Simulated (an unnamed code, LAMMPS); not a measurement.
# Glassy 46SiO2-16Al2O3-16BaO-16Li2O-5Sc2O3 (mol %) (121 atoms) in motion, part 2 of 3

Aim: follow glassy 46SiO2-16Al2O3-16BaO-16Li2O-5Sc2O3 (mol %) (121 atoms) for a short time with forces from DFT, then look at structure and electrons in the last frame.

unnamed code; Kohn-Sham DFT, LDA, PAW (set soft_2), plane waves.

The cell: 17 Si, 12 Al, 6 Ba, 12 Li, 4 Sc and 70 O. The quench rate of 100 K/ps is orders of magnitude faster than experiment. The starting topology of bonds comes from the classical model. Sampling is at Γ alone, for a cell whose shortest periodic width is 11 Å. Spin–orbit coupling is left out.

So far. Step 3 (Dynamics at 300 K): Mean square displacement from the first frame to the last: Si 0.032 Å², Al 0.037 Å², Ba 0.082 Å², Li 0.34 Å², Sc 0.046 Å², O 0.056 Å².

**3. Dynamics at 300 K (continued)**

Mean square displacement against time lag:

```csv
time lag (fs),Al (Å²),Ba (Å²),Li (Å²),O (Å²),Sc (Å²),Si (Å²)
1.0,2.7e-5,8.7e-6,1.2e-4,4.4e-5,1.8e-5,2.8e-5
6.0,9.3e-4,3.1e-4,0.00412,0.00154,6.3e-4,9.7e-4
9.0,0.00202,6.9e-4,0.00910,0.00330,0.00139,0.00207
15.0,0.00499,0.00190,0.0239,0.00793,0.00370,0.00481
21.0,0.00835,0.00364,0.0434,0.0128,0.00683,0.00737
26.0,0.0109,0.00546,0.0616,0.0165,0.00987,0.00893
29.0,0.0123,0.00670,0.0729,0.0185,0.0118,0.00965
35.0,0.0146,0.00947,0.0956,0.0223,0.0158,0.0109
41.0,0.0162,0.0126,0.118,0.0259,0.0197,0.0124
44.0,0.0168,0.0143,0.128,0.0277,0.0216,0.0133
49.0,0.0177,0.0172,0.145,0.0303,0.0244,0.0150
55.0,0.0186,0.0209,0.164,0.0330,0.0271,0.0169
61.0,0.0197,0.0248,0.183,0.0352,0.0292,0.0190
64.0,0.0203,0.0268,0.192,0.0363,0.0300,0.0200
70.0,0.0218,0.0309,0.211,0.0387,0.0311,0.0223
```

Over the second half of 139 fs the temperature averages 310 K with swings of 14 K r.m.s. The conserved energy stays within 0.070 meV/atom, peak to peak. From first frame to last Li has the largest mean square displacement, 0.34 Å² at the end; the farthest move is 1.36 Å. The count of bonds goes from 234 in the first frame to 231 in the last, by one set of cutoffs: 10 pairs passed out of them and 7 came within. The run spans 0.14 ps, too short for its means to be equilibrium values.

**4. Local order late in the run**

The g(r) is a mean over the second half; what follows it is taken at the last frame.

Density 3.33 g/cm³, 12.38 Å³ an atom.

Mean of 15 frames. Pair distribution functions g(r), in bins of 0.2 Å:

```csv
r (Å),total,O-O,O-Si,O-Al,O-Li,O-Ba,O-Sc
1.50,0.50,0.00,3.08,0.00,0.00,0.00,0.00
1.70,2.51,0.00,9.79,7.59,0.44,0.00,0.00
1.90,1.00,0.00,0.00,3.41,4.23,0.00,3.13
2.10,0.51,0.00,0.00,0.02,2.45,0.00,5.85
2.30,0.17,0.03,0.00,0.06,1.05,0.05,0.75
2.50,0.64,1.29,0.00,0.12,0.29,1.24,0.74
2.70,1.52,3.39,0.00,0.06,0.51,3.12,0.14
2.90,1.16,1.83,0.10,0.21,0.76,2.60,0.00
3.10,1.06,1.25,0.33,0.37,0.74,0.88,0.04
3.30,1.02,0.79,0.88,0.67,1.07,0.66,0.48
3.50,0.85,0.66,1.01,0.94,0.83,0.65,0.36
3.70,1.02,0.69,1.50,1.27,1.00,0.79,0.74
3.90,0.99,0.69,1.59,1.06,1.08,1.21,1.40
4.10,1.20,0.69,2.00,1.66,1.54,1.23,1.50
4.30,1.04,0.62,1.48,1.81,1.39,0.78,1.43
4.50,0.98,0.81,1.01,1.22,1.08,0.74,1.77
4.70,0.92,1.10,0.53,0.85,0.94,0.99,1.60
4.90,0.98,1.32,0.69,0.69,0.84,1.25,0.96
5.10,1.03,1.50,0.57,0.70,0.69,1.20,0.86
5.30,1.05,1.29,0.63,0.80,0.94,1.52,0.79
5.50,0.99,1.12,1.02,0.81,0.95,0.96,0.47
```

Bonds by pair of elements; cutoffs follow the first minimum of g(r), held within bounds set by covalent radii, and pairs that aren't listed don't count as bonded:

```csv
pair A-B,cutoff (Å),bonds,mean length (Å),spread (Å),shortest (Å),B about A,A about B
O-Si,2.12,68,1.64,0.046,1.53,0.971,4
O-Al,2.19,49,1.78,0.072,1.67,0.7,4.08
O-Li,2.52,48,2.02,0.148,1.73,0.686,4
O-Ba,3.29,44,2.80,0.184,2.34,0.629,7.33
O-Sc,2.76,22,2.13,0.173,1.87,0.314,5.5
```

How many atoms have how many bonded neighbours:

```csv
element,mean,2,3,4,5,6,7,8
Al,4.08,0,0,11,1,0,0,0
Ba,7.33,0,0,0,0,1,2,3
Li,4,0,1,10,1,0,0,0
O,3.3,9,34,24,3,0,0,0
Sc,5.5,0,0,0,3,0,1,0
Si,4,0,0,17,0,0,0,0
```

Bond angles (no mean is given where the spread exceeds 20°):

```csv
angle,count,mean (°),spread (°)
O-Ba-O,141,-,-
O-Si-O,102,109,6.4
O-Al-O,76,108,13.2
O-Li-O,73,-,-
O-Sc-O,51,-,-
```

Oxygen atoms by the number of network formers (Si, P, Ge, B, Al, As, Ga) bound to them:

```csv
network formers bound to O,O atoms,per cent
0,1,1.4
1,23,32.9
2,44,62.9
3,2,2.9
```

Network units: each former by its oxygen neighbours and how many of them bridge to another former:

```csv
former,O neighbours,bridging O,atoms
Si,4,1,1
Si,4,2,4
Si,4,3,8
Si,4,4,4
Al,4,2,1
Al,4,3,2
Al,4,4,8
Al,5,5,1
```

Bond length by coordination (bonds to H left out):

```csv
element,coordination,atoms,mean bond length (Å)
Al,4,11,1.77
Al,5,1,1.88
Ba,6,1,2.68
Ba,7,2,2.80
Ba,8,3,2.84
Li,3,1,1.97
Li,4,10,2.02
Li,5,1,2.08
O,2,9,1.67
O,3,34,1.99
O,4,24,2.08
O,5,3,2.20
Sc,5,3,2.08
Sc,7,1,2.24
```

For some of the pairs, g(r) has its first main peak near 2.7 Å (O-O), 1.6 Å (O-Si), 1.8 Å (O-Al), 2.0 Å (O-Li), 2.7 Å (O-Ba) and 2.0 Å (O-Sc). With the cutoffs above, 92 % of Al atoms have 4, 50 % of Ba atoms have 8, 83 % of Li atoms have 4 and 49 % of O atoms have 3 bonded neighbours. Counting bonds to Si and Al alone, not to Sc, 63 % of the oxygens join two of these atoms and 33 % one; 3 % join three; 1 % join none. The commonest Si unit has 4 oxygens, 3 of them shared with other formers (8 of 17 atoms).

**5. Single point at the last frame**

The last frame is solved once more, with the analyses that the dynamics left out.

Input file input.yaml:

```yaml
crystal:
  lattice:
    - [11.44255, 0.0, 0.0]
    - [0.0, 11.44255, 0.0]
    - [0.0, 0.0, 11.44255]
  atoms:
    - { symbol: Si, position: [0.01221, 0.45913, 0.06212] }
    - { symbol: Si, position: [0.8093, 0.73521, 0.97038] }
    - { symbol: Si, position: [0.36467, 0.2532, 0.04671] }
    - { symbol: Si, position: [0.01752, 0.10374, 0.29808] }
    - { symbol: Si, position: [0.40546, 0.527, 0.01583] }
    - { symbol: Si, position: [0.25214, 0.6937, 0.4509] }
    - { symbol: Si, position: [0.59602, 0.42352, 0.30902] }
    - { symbol: Si, position: [0.78045, 0.40685, 0.48647] }
    - { symbol: Si, position: [0.93547, 0.43454, 0.80807] }
    - { symbol: Si, position: [0.45909, 0.97792, 0.3182] }
    - { symbol: Si, position: [0.22113, 0.9276, 0.57356] }
    - { symbol: Si, position: [0.27408, 0.86253, 0.02813] }
    - { symbol: Si, position: [0.28915, 0.55273, 0.7884] }
    - { symbol: Si, position: [0.35883, 0.16333, 0.46627] }
    - { symbol: Si, position: [0.08452, 0.27082, 0.6752] }
    - { symbol: Si, position: [0.83158, 0.05211, 0.12154] }
    - { symbol: Si, position: [0.8199, 0.82372, 0.24376] }
    - { symbol: Al, position: [0.77447, 0.87397, 0.72974] }
    - { symbol: Al, position: [0.08755, 0.54552, 0.61776] }
    - { symbol: Al, position: [0.2155, 0.2893, 0.27723] }
    - { symbol: Al, position: [0.66592, 0.84703, 0.47585] }
    - { symbol: Al, position: [0.69007, 0.32675, 0.73393] }
    - { symbol: Al, position: [0.65328, 0.48561, 0.91324] }
    - { symbol: Al, position: [0.48378, 0.02172, 0.0494] }
    - { symbol: Al, position: [0.63142, 0.25872, 0.09519] }
    - { symbol: Al, position: [0.5699, 0.06592, 0.79664] }
    - { symbol: Al, position: [0.20112, 0.87365, 0.26844] }
    - { symbol: Al, position: [0.87363, 0.63486, 0.61466] }
    - { symbol: Al, position: [0.34301, 0.52219, 0.27966] }
    - { symbol: Ba, position: [0.5326, 0.78956, 0.8217] }
    - { symbol: Ba, position: [0.98794, 0.5519, 0.3278] }
    - { symbol: Ba, position: [0.87739, 0.15507, 0.86024] }
    [... 83 atom lines left out ...]
    - { symbol: O, position: [0.52486, 0.57175, 0.96569] }
    - { symbol: O, position: [0.29253, 0.54601, 0.93261] }
    - { symbol: O, position: [0.08557, 0.58749, 0.10163] }
    - { symbol: O, position: [0.45425, 0.42871, 0.31086] }
    - { symbol: O, position: [0.10585, 0.99828, 0.27666] }
    - { symbol: O, position: [0.21494, 0.43764, 0.2974] }
kpoints:
  mp_grid: { grid: [1, 1, 1] }
hamiltonian:
  xc: lda
scf:
  occupations: { method: fermi_dirac, width: 0.05 }
output:
  forces: true
  stress: true
  populations: true
  dos:
    method: { smearing: { sigma: 0.15 } }
    de: 0.1
    projected: { site_lists: { Al: [Al], Ba: [Ba], Li: [Li], O: [O], Sc: [Sc] } }
  eigenvalues: true
  write_density: true
  write_potential: true
  volumetric_format: npy
  elf: true
```

Started as:

```bash
> dft run input.yaml --threads 4 --pin off --max-ram 8192MiB --backend cpu --events-out ev --progress --plain --runs-dir out
```

Numbers of over 12 decimals in the logs are rounded to 6 here.

Log:

```text
[...]
Crystal: 121 atoms, lattice volume = 1498.195 Å³
Basis set: ecut = 420 eV, 29279 PW (Γ)
Bands: 453, of which v1, the nominal top of the filled ones, is band 332 counted from 1 (331 counted from 0)
Symmetry: 1 space group operations
[...]
k-points: 1
[...]
SCF iter   1: F=—  HF=-100991.048484 eV  |F-HF|=—  |Δ(HF+E_count)|=         —  Δρ=1.38e-2  dr2=2.70e0  ethr=1.77e-3  ⟨swp⟩=6.0  Hψ=2016  notcnv=0  defer=82
[...]
SCF iter  11: F=-100990.206774 eV  HF=-100990.206774 eV  |F-HF|=4.06e-8  |Δ(HF+E_count)|=   3.76e-8  Δρ=2.12e-6  dr2=5.94e-8  ethr=1.51e-11  ⟨swp⟩=21.0  Hψ=4336  notcnv=0
SCF 1 converged in 11 iterations: F = -100990.206774 eV  dr2 = 5.94e-8
[...]
SCF converged after 11 iterations
Free energy (F): -100990.206774 eV
[...]
Internal energy: -100990.206774 eV  (E = F + TS)
E sigma→0 (E₀):  -100990.206774 eV
Fermi energy:    6.973568 eV
[...]
--- Forces (eV/Å), atoms counted from 1 ---
  atom   1  Si     2.09722394     1.36576956     1.23688428
  atom   2  Si    -0.35332316     0.30491972     0.59245032
  atom   3  Si     2.28270751     0.92083162    -0.84378789
  atom   4  Si     0.69936406     0.63600831     0.04141848
  atom   5  Si    -0.27013729    -2.63131292     0.32623704
  atom   6  Si     1.51783453    -0.59511371    -0.20970478
  atom   7  Si    -1.26554139    -0.06648405    -1.80357824
  atom   8  Si    -0.05294091    -0.38192778     0.39809970
  atom   9  Si     0.14050182    -0.22900832     1.04927665
  atom  10  Si     0.99673361    -0.29831280    -0.50321212
  atom  11  Si     1.61110425     0.73474691    -0.04683058
  atom  12  Si    -1.04711332     1.61059406    -3.21324091
  atom  13  Si    -1.21497353    -2.67205869    -0.67270681
  atom  14  Si    -1.25216561    -1.63312592     1.16915798
[...]
atom 120  O      0.62101472    -0.57014983    -0.54144573
  atom 121  O      0.00511499     1.65702330    -0.54705258
  max |Σ_I F_I| component: 1.58e-4 eV/Å
--- Stress (GPa, compression-positive) ---
       -2.364648      -0.202297       0.245846
       -0.202297      -4.238744      -0.840188
        0.245846      -0.840188      -1.609920
  P = ⅓ Tr σ = -2.7378 GPa (-27.378 kbar)
--- Band table (eV) ---
[...]
--- Löwdin populations: 121 sites ---
  site symbol       q [e]
     0     Si      2.4912
     1     Si      2.4178
     2     Si      2.3493
[...]
120      O      6.9560
  spilling = 0.011549 (of n_electrons = 664.000000)
```

Wall time 41 s (4 threads of Arm Neoverse V1, shared host); peak memory 2.1 GiB.

Read from the output:

```
free energy                                      : -100990.2068 eV
free energy per atom                             : -834.6298 eV/atom
SCF cycles                                       : 11
pressure                                         : -2.738 GPa
r.m.s. force component                           : 0.7766 eV/Å
longest force                                    : 3.744 eV/Å
Fermi energy                                     : 6.974 eV
gap (highest filled to lowest empty level) : 3.197 eV
spilling of the projection                       : 0.01155
```

Neighbours are counted within 2.12 Å (O-Si), 2.19 Å (O-Al), 2.52 Å (O-Li), 3.29 Å (O-Ba), 2.76 Å (O-Sc), the cutoffs taken from the dynamics.

Length of the force by element and coordination:

```csv
element,coordination,atoms,mean length of the force (eV/Å),spread,least,most
Al,all,12,1.35,0.532,0.420,2.09
Al,4,11,1.34,0.553,0.420,2.09
Al,5,1,1.52,0,1.52,1.52
Ba,all,6,0.518,0.221,0.270,0.945
Ba,6,1,0.587,0,0.587,0.587
Ba,7,2,0.647,0.297,0.350,0.945
Ba,8,3,0.408,0.117,0.270,0.556
Li,all,12,0.591,0.302,0.09,1.15
Li,3,1,0.09,0,0.09,0.09
Li,4,10,0.632,0.286,0.286,1.15
Li,5,1,0.684,0,0.684,0.684
O,all,70,1.10,0.555,0.110,2.91
O,2,9,1.16,0.416,0.539,1.79
O,3,34,0.982,0.456,0.110,1.97
O,4,24,1.14,0.609,0.398,2.81
O,5,3,1.87,0.760,1.10,2.91
Sc,all,4,1.09,0.429,0.624,1.71
Sc,5,3,1.19,0.446,0.624,1.71
Sc,7,1,0.762,0,0.762,0.762
Si,all,17,1.91,0.874,0.554,3.74
```

Löwdin charges by element and coordination (they lack the spilled electrons, 0.063 e an atom on average):

```csv
element,coordination,atoms,mean charge (e),spread,least,most
Al,all,12,1.21,0.0505,1.12,1.27
Al,4,11,1.21,0.0522,1.12,1.27
Al,5,1,1.18,0,1.18,1.18
Ba,all,6,1.91,0.0151,1.90,1.93
Ba,6,1,1.93,0,1.93,1.93
Ba,7,2,1.90,0.0033,1.90,1.90
Ba,8,3,1.92,0.0149,1.90,1.93
Li,all,12,0.773,0.0126,0.753,0.798
Li,3,1,0.777,0,0.777,0.777
Li,4,10,0.772,0.0137,0.753,0.798
Li,5,1,0.776,0,0.776,0.776
O,all,70,-0.852,0.0712,-1.08,-0.721
O,2,9,-0.786,0.0384,-0.860,-0.721
O,3,34,-0.839,0.0685,-1.08,-0.728
O,4,24,-0.883,0.0548,-1.00,-0.807
O,5,3,-0.951,0.0622,-1.02,-0.868
Sc,all,4,1.20,0.0127,1.18,1.21
Sc,5,3,1.20,0.0145,1.18,1.21
Sc,7,1,1.19,0,1.19,1.19
Si,all,17,1.60,0.0459,1.51,1.69
```

States in the cell by windows of 1 eV, zero at the Fermi level; the larger projections on atomic orbitals stand beside the total:

```csv
from (eV),to (eV),total,O p,Sc d,Ba p
-14,-13,5.8,0.2,0.0,5.4
-13,-12,27.3,1.5,0.0,24.8
-12,-11,5.2,1.7,0.0,2.6
-11,-10,10.2,6.8,0.0,0.1
-10,-9,14.8,10.4,0.0,0.1
-9,-8,20.8,15.3,0.1,0.1
-8,-7,39.6,30.1,0.4,0.2
-7,-6,51.6,41.1,0.7,0.2
-6,-5,72.0,61.5,1.4,0.4
-5,-4,86.4,78.1,1.5,0.5
-4,-3,87.3,81.7,0.9,0.4
-3,-2,32.7,30.8,0.2,0.2
-2,-1,2.4,2.2,0.0,0.0
-1,1,0.0,0.0,0.0,0.0
1,2,4.3,0.3,2.0,0.0
2,3,22.7,2.1,14.9,0.0
3,4,37.8,3.3,7.9,0.1
4,5,43.9,3.9,3.8,0.1
```

Between -26 and -14 eV lie 140 more states.

The stored curve holds about 596 of the 664 electrons; the rest, give or take the few that broadening carries across the Fermi level, lie in deeper levels below its range.

Not all projections were asked for or kept, so they needn't add up to the total.

The levels nearest the highest filled one (over half full), pooled over k-points and spins:

```csv
level less the highest filled one (eV),occupation
-0.820,2
-0.684,2
-0.647,2
-0.565,2
-0.492,2
0,2
3.20,0
3.51,0
3.69,0
3.89,0
4.04,0
4.07,0
```

Electrostatic potential energy in the ac plane at fractional y = 0.249, with atoms of Si and Al and Li and Sc and O within 0.2 Å of it. With pseudopotentials it is smooth inside the atoms' cores, unlike the true potential.

Ten even steps from '0' (-37 eV) to '9' (11 eV), each cell a mean:
```
99999999743567899999999999998999
99999998400489999999999999887889
99999999623799999999999998766688
99999999988889999999999998766678
99999999987666889998668888877789
88778888873002589998556788888899
74114535761000479999876789999999
61001546874113689999888899999998
63003789987666789999999999999997
87667899999962269999999988999998
98899999999962269999999999999999
67899999998887899999988999999986
25899999657778999998877889999963
36899995003788999998766789999974
88899995114899999998877789999998
95237876678999999999888899999999
82004655579999999999899999999999
96447555579999999996579999998678
99998766678999999996589999987668
99999986214899999987778999998889
99999997102778999865656899999999
99999999753114788756765899999999
99999999860001677865556899999999
99998999872002789987678999999999
```
Columns run along a (11.4 Å; values clipped at the 3rd and 97th percentile), rows up along c (11.4 Å). Atoms in or near the plane, at fractional coordinates: Si at (0.36, 0.05), Al at (0.63, 0.10), Li at (0.00, 0.46), Sc at (0.37, 0.72), O at (0.30, 0.92), O at (0.08, 0.31), O at (0.27, 0.41).

(Continued in part 3 of 3.)

[Logs are printed without paths, hosts, clocks, repeated set-up lines and the standing remarks that a program may print on its own settings, such as how far it seeks lower states.]

[Hosts, paths, dates, database ids (printed as entryN), source tags and the programs' standing remarks are cut or masked in the printed files.]
